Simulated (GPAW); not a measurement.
# 1T-SnSTe monolayer: work function by functional and basis, part 2 of 2

Aim: the work function of both faces of 1T-SnSTe monolayer, and its spread over functionals and bases.

GPAW 26.7.0; GPAW, PAW setups; layer in a repeated cell with vacuum, relaxation of atoms and in-plane cell (the session's first sound run).

So far, upper work function (eV): step 3 (the slab's potential, PBE, GPAW) 5.51; step 5 (self-consistent run: xc = "revPBE") 5.42; step 6 (self-consistent run: xc = "LDA") 5.75; step 7 (OptPBE vdW: xc = "optPBE-vdW", GPAW, PAW setups, GPAW) 5.75; step 8 (self-consistent run: xc = "vdW-DF2", GPAW, PAW setups, GPAW) 5.93.

## (9) Real-space grid: mode = "fd"

A real-space grid is a second complete basis, so it checks the plane-wave result.

Contents of run.py:

```python
import json
import numpy as np
from ase import Atoms
from gpaw import GPAW

slab = Atoms(
    ['Te', 'Sn', 'S'],
    positions=[
        [1.94155, 1.12095, 8.00000],
        [-0.00000, 0.00000, 9.89546],
        [-0.00000, 2.24190, 11.31573]],
    cell=[[3.8831, -0.0, 0.0], [-1.94155, 3.36287, 0.0], [0.0, 0.0, 19.3157]],
    pbc=[True, True, False])

slab.calc = GPAW(mode='fd', h=0.18, xc='PBE', kpts={'size': (9, 9, 1), 'gamma': True},
                 occupations={'name': 'fermi-dirac', 'width': 0.05}, nbands='200%',
                 convergence={'density': 1e-05}, maxiter=200,
                 poissonsolver={'dipolelayer': 'xy'},
                 symmetry={'tolerance': 1e-3}, txt='slab.txt')
result = {}
energy = slab.get_potential_energy()
fermi = slab.calc.get_fermi_level()
v = slab.calc.get_electrostatic_potential().mean((0, 1)) - fermi
n = slab.calc.get_pseudo_density().mean((0, 1))
L = slab.cell[2, 2]
z = np.arange(len(v)) * L / len(v)
low, high = slab.positions[:, 2].min(), slab.positions[:, 2].max()
below, above = np.interp([low - 5.8, high + 5.8], z, v)
slopes = [np.interp(x, z, np.gradient(v, z)) for x in (low - 5.8, high + 5.8)]
eps = np.array([[slab.calc.get_eigenvalues(k, s) for k in range(len(slab.calc.get_ibz_k_points()))]
                for s in range(slab.calc.get_number_of_spins())]) - fermi
top, bottom = eps[eps < 0].max(), eps[eps > 0].min()
dipole = slab.get_dipole_moment()[2]
print(f'energy {energy:.4f} eV, Fermi level {fermi:.4f} eV, dipole {dipole:.5f} e A')
print(f'potential 5.8 A off the faces, from the Fermi level: lower {below:.4f} eV, upper {above:.4f} eV')
print(f'slope of the potential there: lower {slopes[0]:.5f}, upper {slopes[1]:.5f} eV/A')
print(f'nearest levels on the mesh: {top:.4f} and {bottom:.4f} eV')
print('magnetic moment', round(slab.get_magnetic_moment(), 3))
result.update(energy=energy, fermi=fermi, dipole=dipole, below=below, above=above, slopes=slopes, edges=[top, bottom],
              z=z.tolist(), v=v.tolist(), n=n.tolist(), positions=slab.positions.tolist(),
              forces=slab.get_forces(apply_constraint=False).tolist(), moments=slab.get_magnetic_moments().tolist())
json.dump(result, open('result.json', 'w'))
```

Launch:

```sh
OMP_NUM_THREADS=1 OPENBLAS_NUM_THREADS=1 python run.py
```

Wall time 1.7 min (1 thread of Arm Neoverse V2, shared host); peak memory 0.55 GiB.

This step gave:

```yaml
dipole_along_the_normal: -0.05021 e·Å
levels_nearest_the_fermi_level_on_the_mesh: -0.2200, 0.03913 eV from the Fermi level
upper_work_function: 5.511 eV
lower_work_function: 4.816 eV
```

The electrostatic potential energy of an electron (without an applied field's), less the Fermi level, planar mean by z:

z (Å), electrostatic potential energy of an electron (without an applied field's), less the Fermi level, planar mean (eV) and a bar from the least value:
```
      0.0        5.2 ##############################
      0.5        4.8 #############################
      1.0        4.8 #############################
      1.5        4.8 #############################
      2.0        4.8 #############################
      2.5        4.8 #############################
      3.0        4.8 #############################
      3.5        4.8 #############################
      4.0        4.8 #############################
      4.5        4.8 #############################
      5.0        4.8 #############################
      5.5        4.8 #############################
      6.0        4.6 #############################
      6.5        4.0 ############################
      7.0        1.5 #########################
      7.5       -6.7 #############
      8.0      -16.3 
      8.5       -7.7 ############
      9.0       -2.8 ###################
      9.5       -9.1 ##########
     10.0      -14.0 ###
     10.5       -6.4 ##############
     11.0       -8.1 ###########
     11.5       -9.2 ##########
     12.0        1.3 ########################
     12.5        4.6 #############################
     13.0        5.3 ##############################
     13.5        5.5 ##############################
     14.0        5.5 ##############################
     14.5        5.5 ##############################
     15.0        5.5 ##############################
     15.5        5.5 ##############################
     16.0        5.5 ##############################
     16.5        5.5 ##############################
     17.0        5.5 ##############################
     17.5        5.5 ##############################
     18.0        5.5 ##############################
     18.5        5.5 ##############################
     19.0        5.5 ##############################
```

The upper face's work function is 5.511 eV, against 5.513 eV in the first plane-wave PBE run at this geometry.

## (10) Atomic orbitals: mode = "lcao"

Atom-centred orbitals end a few angstrom from the surface, which tests how much the density's tail matters.

Changes to run.py since step 9:

```diff
@@ -14,4 +14,4 @@
 
-slab.calc = GPAW(mode='fd', h=0.18, xc='PBE', kpts={'size': (9, 9, 1), 'gamma': True},
-                 occupations={'name': 'fermi-dirac', 'width': 0.05}, nbands='200%',
+slab.calc = GPAW(mode='lcao', basis='dzp', h=0.18, xc='PBE', kpts={'size': (9, 9, 1), 'gamma': True},
+                 occupations={'name': 'fermi-dirac', 'width': 0.05}, nbands='120%',
                  convergence={'density': 1e-05}, maxiter=200,
```

It took 22 s on 1 thread; peak memory 0.29 GiB.

This step gave:

- dipole along the normal: -0.04961 e·Å
- levels nearest the Fermi level on the mesh: -0.1886, 0.03502 eV from the Fermi level
- upper work function: 5.388 eV
- lower work function: 4.702 eV

Electrostatic potential energy of an electron (without an applied field's), less the Fermi level, planar mean against z:

| z (Å) | electrostatic potential energy of an electron (without an applied field's), less the Fermi level, planar mean (eV) |
| --- | --- |
| 0 | 5.05 |
| 1 | 4.70 |
| 2 | 4.70 |
| 3 | 4.70 |
| 4 | 4.70 |
| 5 | 4.70 |
| 6 | 4.59 |
| 7 | 1.58 |
| 8 | -16.4 |
| 9 | -2.95 |
| 10 | -14.2 |
| 11 | -8.25 |
| 12 | 1.33 |
| 13 | 5.28 |
| 14 | 5.39 |
| 15 | 5.39 |
| 16 | 5.39 |
| 17 | 5.39 |
| 18 | 5.39 |
| 19 | 5.39 |

The upper face's work function is 5.388 eV, against 5.513 eV in the first plane-wave PBE run at this geometry.

## (11) All levels side by side

Times are for 1 thread of Arm Neoverse V2, shared host. Results by setting:

| no. | run | upper work function (eV) | lower work function (eV) | time | memory (GiB) |
| --- | --- | --- | --- | --- | --- |
| 1 | pw | 5.513 | 4.815 | 25 s | 0.2 |
| 2 | RPBE | 5.426 | 4.714 | 25 s | 0.2 |
| 3 | revPBE | 5.421 | 4.719 | 25 s | 0.2 |
| 4 | LDA | 5.748 | 5.087 | 24 s | 0.2 |
| 5 | optPBE vdW | 5.748 | 5.024 | 34 s | 0.36 |
| 6 | vdW DF2 | 5.933 | 5.165 | 35 s | 0.36 |
| 7 | fd | 5.511 | 4.816 | 1.7 min | 0.55 |
| 8 | lcao | 5.388 | 4.702 | 22 s | 0.29 |

## (12) Side by side

Results and costs are gathered.

This step: comparison of work functions, dipole and cost (GPAW 26.7.0).

Ladder, by row:

| step | code | work function, upper (eV) | work function, lower (eV) | dipole (e Å) | wall time (s) | peak memory (GiB) | threads |
| --- | --- | --- | --- | --- | --- | --- | --- |
| pw | GPAW | 5.513 | 4.815 | -0.05068 | 24.85 | 0.2 | 1 |
| RPBE | GPAW | 5.426 | 4.714 | -0.05167 | 25.29 | 0.2 | 1 |
| revPBE | GPAW | 5.421 | 4.719 | -0.05102 | 25.31 | 0.2 | 1 |
| LDA | GPAW | 5.748 | 5.087 | -0.04806 | 24.15 | 0.2 | 1 |
| optPBE-vdW | GPAW | 5.748 | 5.024 | -0.05255 | 33.59 | 0.36 | 1 |
| vdW-DF2 | GPAW | 5.933 | 5.165 | -0.05575 | 35.13 | 0.36 | 1 |
| fd | GPAW | 5.511 | 4.816 | -0.05021 | 101.5 | 0.55 | 1 |
| lcao | GPAW | 5.388 | 4.702 | -0.04961 | 22.48 | 0.29 | 1 |

## (13) Results

```
work function, upper and lower face : 5.513 and 4.815 eV
dipole along the normal             : -0.0507 e Å
```

With plane waves and PBE the work function is 5.51 eV on the upper face and 4.82 eV on the lower. The two faces differ by 0.70 eV, the step that the slab's dipole makes (e p/(ε0 A) gives 0.70 eV), so the dipole layer is needed. Over the sound runs of the table the upper face's work function spans 5.388 (lcao) to 5.933 eV (vdW-DF2). Atomic orbitals miss the plane-wave value by -0.12 eV, since they describe the tail of the density in the vacuum poorly. The starting lattice was a guess from atomic radii; the relaxation moved it by 4 %. The relaxation of atoms and cell ran in a fully periodic cell without the dipole layer, so the atoms of this polar layer felt a small spurious field. The layer's cell and atoms come from the relaxation; spin-orbit coupling and temperature are left out.

[Logs are printed without paths, hosts, clocks, repeated set-up lines and the standing remarks that a program may print on its own settings, such as how far it seeks lower states.]

[Hosts, paths, dates, database ids (printed as entryN), source tags and the programs' standing remarks are cut or masked in the printed files.]
